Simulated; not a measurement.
# 1T-CrTe2 bilayer (AB) in a perpendicular field, part 2 of 4

What dipole does a perpendicular field induce in the 1T-CrTe2 bilayer (AB)? A positive field points along +c.

Plane-wave DFT, PBE+U-D3(BJ), built-in PAW.

So far. Step 2 (Relaxation): The lattice constant a goes from 3.690 to 3.651 Å.

In doubt: warnings of the run leave room for a lower electronic state, so energies may not be the lowest and differences between runs may mislead.

## (3) Single point, field 0

A sawtooth potential applies the field, turning back in the middle of the vacuum. With the dipole correction the typed value is the field outside the slab. The induced dipole is small, so the SCF threshold is tight.

The cell differs from the one that the last finished run ended in (c 50.211 → 28.489 Å).

input.yaml

```yaml
crystal:
  lattice:
    - [3.6513211179, 0.0, 0.0]
    - [-1.8256605589, 3.1621368454, 0.0]
    - [0.0, 0.0, 28.4891542599]
  atoms:
    - { symbol: Te, position: [0.6666666667, 0.3333333333, 0.3159096938], spin: -0.28 }
    - { symbol: Cr, position: [0.0, 0.0, 0.3797520662], spin: 3.58 }
    - { symbol: Te, position: [0.3333333333, 0.6666666667, 0.4426613618], spin: -0.29 }
    - { symbol: Te, position: [0.0, 0.0, 0.5573386382], spin: -0.29 }
    - { symbol: Cr, position: [0.3333333333, 0.6666666667, 0.6202479338], spin: 3.58 }
    - { symbol: Te, position: [0.6666666667, 0.3333333333, 0.6840903062], spin: -0.28 }
magnetization:
  spin_polarized: true
kpoints:
  mp_grid: { grid: [18, 18, 1] }
  band_path:
    path: [[0, 0, 0], [0.5, 0, 0], [0.33333333, 0.33333333, 0], [0, 0, 0]]
    npoints: 16
hamiltonian:
  xc: pbe
  dispersion: d3bj
  hubbard: { sites: [{ species: Cr, l: d, u_eff: 4.0 }] }
scf:
  occupations: { method: fermi_dirac, width: 0.02585 }
  convergence: { dr2_threshold: 1.0e-10 }
efield:
  axis: 3
  dipole_correction: true
  ramp_position: 0.97
  ramp_width: 0.06
  amplitude: 0
output:
  dos: { projected: true, e_range: [-6, 5] }
  bader: true
  write_potential: true
  write_density: true
  volumetric_format: npy
  elf: true
```

Launch:

```sh
> dft run input.yaml --threads 4 --pin off --max-ram 12288MiB --backend cpu --events-out ev --progress --plain --runs-dir out
```

Numbers of over 12 decimals in the logs are rounded to 6 here.

The log of the run:

```text
[...]
Crystal: 6 atoms, lattice volume = 328.935 Å³
Basis set: ecut = 420 eV, 6311 PW (Γ)
Bands: 61, of which v1, the nominal top of the filled ones, is band 46 counted from 1 (45 counted from 0)
Symmetry: 6 space group operations
k-points: 37 of 324 (time reversal used)
[...]
Starting moments: Σ|m| = 8.3 μB on 6 of 6 sites
[...]
SCF iter   1: F=—  HF=-34674.111567 eV  |F-HF|=—  |Δ(HF+E_count)|=         —  Δρ=4.15e-2 (↑4.15e-2 ↓1.65e-2)  dr2=8.69e0  dr2_m=1.38e0  M=5.568 μB ∫|m|=8.369 μB  β_m=0.30  ethr=3.10e-3  p=0.000 e·Å  D=1.16e-13 V/Å  ΔV_dip=-0.00 eV  dr2_dipole=4.01e-7  V_vac-E_F(+/−)=5.45/5.45 eV  ⟨swp⟩=11.4  Hψ=22044  notcnv=0  defer=1
efield: sawtooth ramp at fractional position 0.9700 (set: `efield.ramp_position`, or a place that a band, a saddle search or an elastic batch's reference lends), width 0.0600; the density the first Hamiltonian is built on has a dipole p = 0.000 e·Å; the dipole correction subtracts the counter field D = 1.16e-13 V/Å, which shifts the + side's vacuum level by -0.00 eV against the − side's; the planar-averaged density in the ramp window peaks in size at 1.4e-5 e/Å³
[...]
SCF iter   2: F=—  HF=-34673.623046 eV  |F-HF|=—  |Δ(HF+E_count)|=   4.89e-1  Δρ=1.24e-2 (↑9.53e-3 ↓1.24e-2)  dr2=6.14e-1  dr2_m=2.61e-1  M=6.075 μB ∫|m|=9.169 μB  β_m=1.00  ethr=3.10e-3  p=0.000 e·Å  D=4.50e-7 V/Å  ΔV_dip=-0.00 eV  dr2_dipole=1.91e-10  V_vac-E_F(+/−)=5.69/5.69 eV  ⟨swp⟩=3.1  Hψ=9364  notcnv=0  defer=481  κ⁻¹=1.0e0(r=1)
[...]
SCF iter   5: F=—  HF=-34676.007071 eV  |F-HF|=—  |Δ(HF+E_count)|=    1.78e0  Δρ=1.18e-2 (↑1.18e-2 ↓1.04e-2)  dr2=3.38e1  dr2_m=4.98e-2  M=6.618 μB ∫|m|=9.570 μB  β_m=1.20  ethr=4.88e-4  p=0.005 e·Å  D=2.87e-3 V/Å  ΔV_dip=-0.08 eV  dr2_dipole=1.09e-2  V_vac-E_F(+/−)=3.70/3.78 eV  ⟨swp⟩=5.0  Hψ=10463  notcnv=0  defer=537  κ⁻¹=1.0e0(r=1)
density mixer auto → broyden: no gap read (density of states about μ 0.82 of a free-electron gas's, 74 screened modes)
SCF iter   6: F=—  HF=-34674.166244 eV  |F-HF|=—  |Δ(HF+E_count)|=    1.84e0  Δρ=1.99e-3 (↑1.97e-3 ↓1.99e-3)  dr2=9.75e-2  dr2_m=6.97e-4  M=5.968 μB ∫|m|=9.700 μB  β_m=1.20  ethr=4.88e-4  p=-0.006 e·Å  D=-3.13e-3 V/Å  ΔV_dip=0.09 eV  dr2_dipole=4.00e-2  V_vac-E_F(+/−)=5.26/5.17 eV  ⟨swp⟩=4.1  Hψ=8713  notcnv=0  defer=487  κ⁻¹=1.0e-3(r=2)
[...]
SCF iter  25: F=-34674.225245 eV  HF=-34674.225245 eV  |F-HF|=1.46e-10  |Δ(HF+E_count)|=  9.46e-11  Δρ=4.28e-8 (↑4.28e-8 ↓4.19e-8)  dr2=8.69e-12  dr2_m=9.47e-13  M=5.951 μB ∫|m|=9.630 μB  ethr=1.00e-12  p=0.000 e·Å  D=1.00e-7 V/Å  ΔV_dip=-0.00 eV  dr2_dipole=1.75e-16  V_vac-E_F(+/−)=5.12/5.12 eV  ⟨swp⟩=2.0  Hψ=8194  notcnv=0
SCF 1 converged in 25 iterations: F = -34674.225245 eV  dr2 = 8.69e-12
[...]
Symmetry: 2 space group operations
k-points: 91 of 324 (time reversal used)
[...]
SCF iter   1: F=—  HF=-34672.954756 eV  |F-HF|=—  |Δ(HF+E_count)|=         —  Δρ=1.59e-2 (↑1.59e-2 ↓1.53e-4)  dr2=9.79e-1  dr2_m=1.91e-1  M=5.902 μB ∫|m|=8.790 μB  ethr=1.09e-6  p=0.000 e·Å  D=1.00e-7 V/Å  ΔV_dip=-0.00 eV  dr2_dipole=1.69e-14  V_vac-E_F(+/−)=5.10/5.10 eV  ⟨swp⟩=1.1  Hψ=95376  notcnv=0
efield: sawtooth ramp at fractional position 0.9700 (kept from the solve that this one continues, or follows in the run), width 0.0600; the density the first Hamiltonian is built on has a dipole p = 0.000 e·Å; the dipole correction subtracts the counter field D = 1.00e-7 V/Å, which shifts the + side's vacuum level by -0.00 eV against the − side's; the planar-averaged density in the ramp window peaks in size at 1.3e-5 e/Å³
[...]
SCF iter   2: F=—  HF=-34674.234794 eV  |F-HF|=—  |Δ(HF+E_count)|=         —  Δρ=3.28e-3 (↑3.28e-3 ↓8.71e-4)  dr2=2.97e-1  dr2_m=6.38e-3  M=5.948 μB ∫|m|=9.616 μB  ethr=1.09e-6  p=0.010 e·Å  D=5.36e-3 V/Å  ΔV_dip=-0.15 eV  dr2_dipole=9.56e-2  V_vac-E_F(+/−)=5.11/5.27 eV  ⟨swp⟩=1.0  Hψ=47848  notcnv=0
[...]
SCF iter  11: F=-34674.225245 eV  HF=-34674.225245 eV  |F-HF|=2.91e-11  |Δ(HF+E_count)|=  3.64e-11  Δρ=1.98e-8 (↑1.98e-8 ↓6.49e-9)  dr2=5.21e-12  dr2_m=3.01e-13  M=5.951 μB ∫|m|=9.630 μB  ethr=1.00e-12  p=0.000 e·Å  D=1.83e-8 V/Å  ΔV_dip=-0.00 eV  dr2_dipole=9.81e-13  V_vac-E_F(+/−)=5.12/5.12 eV  ⟨swp⟩=1.0  Hψ=22939  notcnv=0
SCF 2 converged in 11 iterations: F = -34674.225245 eV  dr2 = 5.21e-12
SCF iter   1: F=—  HF=-34672.961975 eV  |F-HF|=—  |Δ(HF+E_count)|=         —  Δρ=1.62e-2 (↑1.62e-2 ↓2.99e-4)  dr2=1.01e0  dr2_m=1.98e-1  M=5.855 μB ∫|m|=8.798 μB  ethr=1.09e-6  p=0.000 e·Å  D=1.00e-7 V/Å  ΔV_dip=-0.00 eV  dr2_dipole=2.07e-13  V_vac-E_F(+/−)=5.09/5.09 eV  ⟨swp⟩=1.1  Hψ=95369  notcnv=0
[...]
SCF iter  11: F=-34674.225245 eV  HF=-34674.225245 eV  |F-HF|=7.28e-12  |Δ(HF+E_count)|=  2.18e-11  Δρ=2.54e-8 (↑2.54e-8 ↓1.07e-8)  dr2=1.43e-11  dr2_m=4.48e-13  M=5.951 μB ∫|m|=9.630 μB  ethr=1.00e-12  p=0.000 e·Å  D=9.22e-8 V/Å  ΔV_dip=-0.00 eV  dr2_dipole=3.58e-14  V_vac-E_F(+/−)=5.12/5.12 eV  ⟨swp⟩=1.0  Hψ=22932  notcnv=0
SCF 3 converged in 11 iterations: F = -34674.225245 eV  dr2 = 1.43e-11
SCF iter   1: F=—  HF=-34671.612738 eV  |F-HF|=—  |Δ(HF+E_count)|=         —  Δρ=3.27e-2 (↑3.27e-2 ↓3.85e-3)  dr2=3.58e0  dr2_m=8.53e-1  M=4.740 μB ∫|m|=8.526 μB  ethr=1.09e-6  p=0.000 e·Å  D=1.00e-7 V/Å  ΔV_dip=-0.00 eV  dr2_dipole=3.77e-12  V_vac-E_F(+/−)=4.59/4.59 eV  ⟨swp⟩=1.1  Hψ=38938  notcnv=0
[...]
SCF iter  11: F=-34674.225245 eV  HF=-34674.225245 eV  |F-HF|=3.64e-11  |Δ(HF+E_count)|=  2.91e-11  Δρ=1.62e-8 (↑1.62e-8 ↓1.34e-8)  dr2=5.90e-12  dr2_m=1.63e-13  M=5.951 μB ∫|m|=9.630 μB  ethr=1.00e-12  p=0.000 e·Å  D=5.04e-8 V/Å  ΔV_dip=-0.00 eV  dr2_dipole=2.26e-14  V_vac-E_F(+/−)=5.12/5.12 eV  ⟨swp⟩=2.0  Hψ=10146  notcnv=0
SCF 4 converged in 11 iterations: F = -34674.225245 eV  dr2 = 5.90e-12
an SCF from another whole filling of 2 corrected shells (2 electrons), with 4 of the crystal's symmetry operations given up (91 k-points in place of 37), reached no lower state that the run goes on to. This is no proof of a minimum. Whole fillings of corrected shells: 3 of 3 tried, 0 with no close
WARN: an SCF from ferrimagnetic starting moments (-0.28, -3.65, -0.29, -0.29, 3.65, -0.28 Bohr magnetons, atom by atom) was not made, by what the run has read of turns of its moments that order reads lower: the deck asks for what bars it, or types moments that do (magnetization.spin_polarized, in the input reference, names some of the keys), or the run goes by scf.lower_state_search: light, the default, which as a rule tries one only behind a close that has lost an order of both signs, or on which an open d or half-filled 4f shell of a PAW file has lost a moment that was set nearer to Hund's than to what is left; [rest of the remark cut]
[...]
this state was not tested for a lower state beside it, because the mixer in use, unlike msr1, does not test its closes by its own steps (another_mixer; see scf.mixing.algorithm and scf.lower_state_search)
NSCF: frozen V_eff on 49 k-points
[...]
SCF converged after 25 iterations
Magnetization: 5.9505 μB (48.9753 up, 43.0247 down)
Absolute magnetization: 9.6380 μB (∫|ρ↑−ρ↓|, with the PAW one-centre terms)
[...]
Per-site moments (μB) at R_I (Å): [(-0.273927, 1.148510), (3.583069, 1.141377), (-0.279322, 1.141377), (-0.279322, 1.141377), (3.583066, 1.141377), (-0.273927, 1.148510)]
Free energy (F): -34674.225245 eV
[...]
Internal energy: -34674.219667 eV  (E = F + TS)
E sigma→0 (E₀):  -34674.222456 eV
Entropy (-TS):   -0.005578 eV (-0.930 meV/atom)
Fermi energy:    2.140765 eV
Dipole field:    D = 0.000000 V/Å  (p = 0.000000 e·Å, saw-weighted, corrected)
Work function:   Φ+ = 5.1193 eV   Φ− = 5.1193 eV
Levels:          The Fermi level and band energies are counted from a zero that moves with the ramp; work functions are not
[...]
--- Band table (eV; the first three rows and the last of 74) ---
  k-point 0 ↑: bands = [... 42 lower, -0.1188, -0.1188, 0.2396, 1.6478, 3.8696, 3.8696, 3.9961, 3.9961, ... 11 higher]
  k-point 1 ↑: bands = [... 42 lower, -0.1344, -0.0922, 0.3788, 1.6757, 3.6315, 3.7187, 3.8046, 3.9419, ... 11 higher]
  k-point 2 ↑: bands = [... 42 lower, -0.1780, -0.0885, 0.6270, 1.7112, 3.0640, 3.0720, 3.6195, 3.7784, ... 11 higher]
  k-point 36 ↓: bands = [... 42 lower, 0.7712, 0.7914, 5.5243, 5.9679, 5.9679, 6.3881, 6.3919, 6.3919, ... 11 higher]
Occupation matrices written to <dir>
--- Bader charges: 6 sites ---
  site symbol  charge [e]  shift [e]    m [muB]
     0     Te     -0.4223     0.0009    -0.3884
     1     Cr      0.8451     0.0018     3.7566
     2     Te     -0.4228     0.0009    -0.3929
     3     Te     -0.4228     0.0009    -0.3929
     4     Cr      0.8451     0.0018     3.7566
     5     Te     -0.4223     0.0009    -0.3884
  estimated error of the sums over rays = 4.1e-4 e
```

Wall time 28 min (4 threads of Arm Neoverse V2, shared host); peak memory 7.1 GiB; 1.9 h of CPU time.

This step gave:

```yaml
energy_at_zero_smearing: -34674.2225 eV
total_moment: 5.951 μB
site_moments: -0.2739, 3.583, -0.2793, -0.2793, 3.583, -0.2739 μB
work_function_upper_face: 5.119 eV
dipole_along_the_normal: 2.07e-7 e·Å
```

Running mean over a fixed 2.5 Å (it still follows the layers) of the planar mean; the ramp of the sawtooth is left out. Table of electron's electrostatic potential energy less the Fermi level by z:

```
z (Å)  electron's electrostatic potential energy less the Fermi level (eV)
  3.5                                                                 5.12
  4.0                                                                 5.12
  4.5                                                                 5.12
  5.0                                                                 5.12
  5.5                                                                 5.10
  6.0                                                                 5.05
  6.5                                                                 4.84
  7.0                                                                 4.01
  7.5                                                                 2.63
  8.0                                                                 1.67
  8.5                                                                0.141
  9.0                                                                -1.32
  9.5                                                                -2.71
 10.0                                                                -3.60
 10.5                                                                -4.38
 11.0                                                                -4.50
 11.5                                                                -3.87
 12.0                                                                -3.03
 12.5                                                                -1.76
 13.0                                                               -0.313
 13.5                                                                 1.02
 14.0                                                                0.960
 14.5                                                                0.972
 15.0                                                                0.997
 15.5                                                               -0.344
 16.0                                                                -1.79
 16.5                                                                -3.05
 17.0                                                                -3.89
 17.5                                                                -4.51
 18.0                                                                -4.37
 18.5                                                                -3.58
 19.0                                                                -2.68
 19.5                                                                -1.28
 20.0                                                                0.176
 20.5                                                                 1.70
 21.0                                                                 2.66
 21.5                                                                 4.04
 22.0                                                                 4.85
 22.5                                                                 5.05
 23.0                                                                 5.10
 23.5                                                                 5.12
 24.0                                                                 5.12
 24.5                                                                 5.12
 25.0                                                                 5.12
```

The density of states has structure finer than the step of the table below, so its rows give means over 0.25 eV, whole bins alone (the curve runs from -6 to 1.99 eV). Peaks (eV: height): total -4.180: 11.2, -3.880: 10.5, -3.820: 11.4, -2.970: 15.6, -2.660: 10.4, -2.470: 12.9, -2.360: 11.4; up -4.180: 9.13, -3.880: 7.43, -3.820: 8.67, -2.970: 14.8, -2.660: 8.48, -2.470: 11.3, -2.360: 9.87; down -3.630: 3.44, -2.170: 4.78, -1.750: 3.27, -1.620: 3.96, -1.530: 4.10, -1.400: 5.92, -1.180: 4.05.

Density of states against energy, zero at the Fermi level; means over each step; values in states/eV a cell:

```csv
energy (eV),total,up,down
-5.75,0,0,0
-5.50,0.187,0.187,0
-5.25,1.07,1.07,0
-5.00,1.39,1.39,0
-4.75,2.28,2.01,0.274
-4.50,3.23,2.24,0.987
-4.25,5.72,4.01,1.71
-4.00,7.56,4.80,2.76
-3.75,7.29,4.37,2.92
-3.50,3.96,1.63,2.33
-3.25,4.15,2.48,1.67
-3.00,7.90,7.00,0.900
-2.75,5.99,4.17,1.82
-2.50,9.64,7.98,1.66
-2.25,7.77,5.36,2.41
-2.00,6.35,4.10,2.24
-1.75,3.69,1.28,2.41
-1.50,6.94,3.21,3.73
-1.25,6.94,3.44,3.50
-1.00,5.51,2.17,3.34
-0.75,5.08,1.76,3.31
-0.50,4.75,1.91,2.84
-0.25,3.65,1.48,2.17
0.00,2.80,1.14,1.66
0.25,2.56,1.37,1.19
0.50,2.11,1.55,0.562
0.75,2.91,2.46,0.450
1.00,2.61,2.22,0.386
1.25,3.46,3.13,0.326
1.50,2.24,2.15,0.0922
1.75,3.14,3.14,0
```

Projected DOS per atom over height of the atomic layer and energy from the Fermi level. Layers: Te Cr Te Te Cr Te from below.

Ten even steps from '0' (0.00 states/eV) to '9' (2.54 states/eV), each cell a mean:
```
212212
111111
212212
111111
101101
202202
313313
314413
415514
624426
322223
463364
493394
272272
231132
343343
464464
232232
021120
010010
000000
000000
```
Columns: height of the atomic layer (Å) from 9 to 19.5 (not evenly spaced); rows upwards: energy from the Fermi level (eV) from -5.96 to 1.96.

Projected DOS per atom, spin up over height of the atomic layer and energy from the Fermi level. Layers: Te Cr Te Te Cr Te from below.

Ten even steps from '_' (0.00 states/eV) to '@' (2.47 states/eV), each cell a mean:
```
::..::::..::
............
............
............
..________..
..________..
..__....__..
..__....__..
::..::::..::
::..::::..::
..::....::..
..**....**..
::@@::::@@::
..##....##..
__--____--__
..==____==..
::++::::++::
..--....--..
__::....::__
__..____..__
____________
____________
```
Columns: height of the atomic layer (Å) from 9 to 19.5 (not evenly spaced); rows upwards: energy from the Fermi level (eV) from -5.96 to 1.96.

Projected DOS per atom, spin down over height of the atomic layer and energy from the Fermi level. Layers: Te Cr Te Te Cr Te from below.

Ten even steps from '_' (0.00 states/eV) to '@' (0.96 states/eV), each cell a mean:
```
____________
____________
____________
..________..
..__....__..
--..----..--
++..++++..++
**::%%%%::**
**::%%%%::**
@@..****..@@
**..====..**
**..++++..**
==__====__==
--__::::__--
==__----__==
**..****..**
++..****..++
::__----__::
____....____
____________
____________
____________
```
Columns: height of the atomic layer (Å) from 9 to 19.5 (not evenly spaced); rows upwards: energy from the Fermi level (eV) from -5.96 to 1.96.

Deep bands are left out, so band numbers here count from the lowest band kept and differ from the log's. Electronic bands along the path, in eV, zero at the Fermi level; # counts the bands kept:

| point | up #15 | up #16 | up #17 | up #18 | down #5 | down #10 | down #11 | down #12 |
| --- | --- | --- | --- | --- | --- | --- | --- | --- |
| Γ | 1.73 | 1.73 | 1.86 | 1.86 | 0.27 | 1.43 | 1.54 | 1.54 |
| halfway | -0.79 | -0.52 | 0.59 | 0.70 | -1.94 | -0.09 | 0.28 | 0.44 |
| M | -1.68 | -1.60 | -0.33 | -0.14 | -1.99 | -0.50 | -0.43 | -0.29 |
| halfway | -1.41 | -1.26 | -1.13 | -1.00 | -2.08 | -1.55 | -1.31 | -1.09 |
| K | -1.57 | -1.42 | -1.42 | -1.34 | -3.32 | -1.37 | -1.37 | -1.35 |
| halfway | -0.85 | -0.64 | -0.36 | 0.16 | -2.26 | -0.70 | -0.46 | -0.41 |
| Γ | 1.73 | 1.73 | 1.86 | 1.86 | 0.27 | 1.43 | 1.54 | 1.54 |

Spin density in the ca plane at fractional y = 0.000, with atoms of Cr and Te within 0.2 Å of it.

Ten even steps from '0' (-0.1 e/Å³) to '9' (4.4 e/Å³), each cell a mean:
```
00000000000000000000000157300000000000000000
00000000000000000000000012100000000000000000
00000000000000000000000000000000000000000000
00000000000000000000000000000000000000000000
00000000000000000000000000000000000000000000
00000000000000000000000000000000000000000000
00000000000000000000000000000000000000000000
00000000000000000000000001000000000000000000
00000000000000000000000134100000000000000000
00000000000000000000000289410000000000000000
```
Columns run along c (16.0 Å, from fractional 0.07 to 0.63 of the cell), rows up along a (3.7 Å). Atoms in or near the plane, at fractional coordinates: Cr at (0.38, 0.00), Te at (0.56, 0.00).

Electrostatic potential energy in the ca plane at fractional y = 0.000, with atoms of Cr and Te within 0.2 Å of it. With pseudopotentials it is smooth inside the atoms' cores, unlike the true potential.

Ten even steps from '0' (-24 eV) to '9' (7 eV), each cell a mean:
```
99999999999999999999985000037999999846998368
99999999999999999999887300168899999862563478
99999999999999999988888765678888999986445788
99999999999999999876678888887667899998888887
99999999999999999875468899986546899999999877
99999999999999999875568888887556899999888887
99999999999999999987778877787778899987667888
99999999999999999998887522478888999974333688
99999999999999999999986100048899999844995378
99999999999999999999985000027999999737998368
```
Columns run along c (16.0 Å, from fractional 0.07 to 0.63 of the cell; values clipped at the 3rd and 97th percentile), rows up along a (3.7 Å). Atoms in or near the plane, at fractional coordinates: Cr at (0.38, 0.00), Te at (0.56, 0.00).

ELF of down spins in the ca plane at fractional y = 0.000, with atoms of Cr and Te within 0.2 Å of it. It is the smooth field of the valence electrons, not physical close to the nuclei.

Values, 6 rows by 16 columns, each cell a mean:
```
0.00 0.00 0.00 0.00 0.00 0.02 0.12 0.22 0.41 0.67 0.17 0.15 0.30 0.50 0.20 0.60
0.00 0.00 0.00 0.00 0.01 0.15 0.49 0.60 0.28 0.16 0.57 0.51 0.18 0.61 0.58 0.46
0.00 0.00 0.00 0.00 0.03 0.36 0.69 0.60 0.50 0.35 0.62 0.65 0.22 0.23 0.38 0.11
0.00 0.00 0.00 0.00 0.03 0.31 0.66 0.62 0.46 0.29 0.64 0.64 0.20 0.36 0.50 0.20
0.00 0.00 0.00 0.00 0.01 0.09 0.36 0.51 0.25 0.26 0.46 0.39 0.21 0.62 0.49 0.55
0.00 0.00 0.00 0.00 0.00 0.01 0.07 0.14 0.49 0.77 0.10 0.09 0.33 0.44 0.15 0.59
```
Columns run along c (16.0 Å, from fractional 0.07 to 0.63 of the cell), rows up along a (3.7 Å). Atoms in or near the plane, at fractional coordinates: Cr at (0.38, 0.00), Te at (0.56, 0.00).

The work function of the upper face is 5.12 eV.

[end of part 2 of 4]

[Logs are printed without paths, hosts, clocks, repeated set-up lines and the standing remarks that a program may print on its own settings, such as how far it seeks lower states.]

[Hosts, paths, dates, database ids (printed as entryN), source tags and the programs' standing remarks are cut or masked in the printed files.]

[Maps of the electrostatic potential energy from the program leave out the sawtooth potential of an applied field or a dipole correction, so their vacuum need not be flat; planar profiles and work functions include it.]
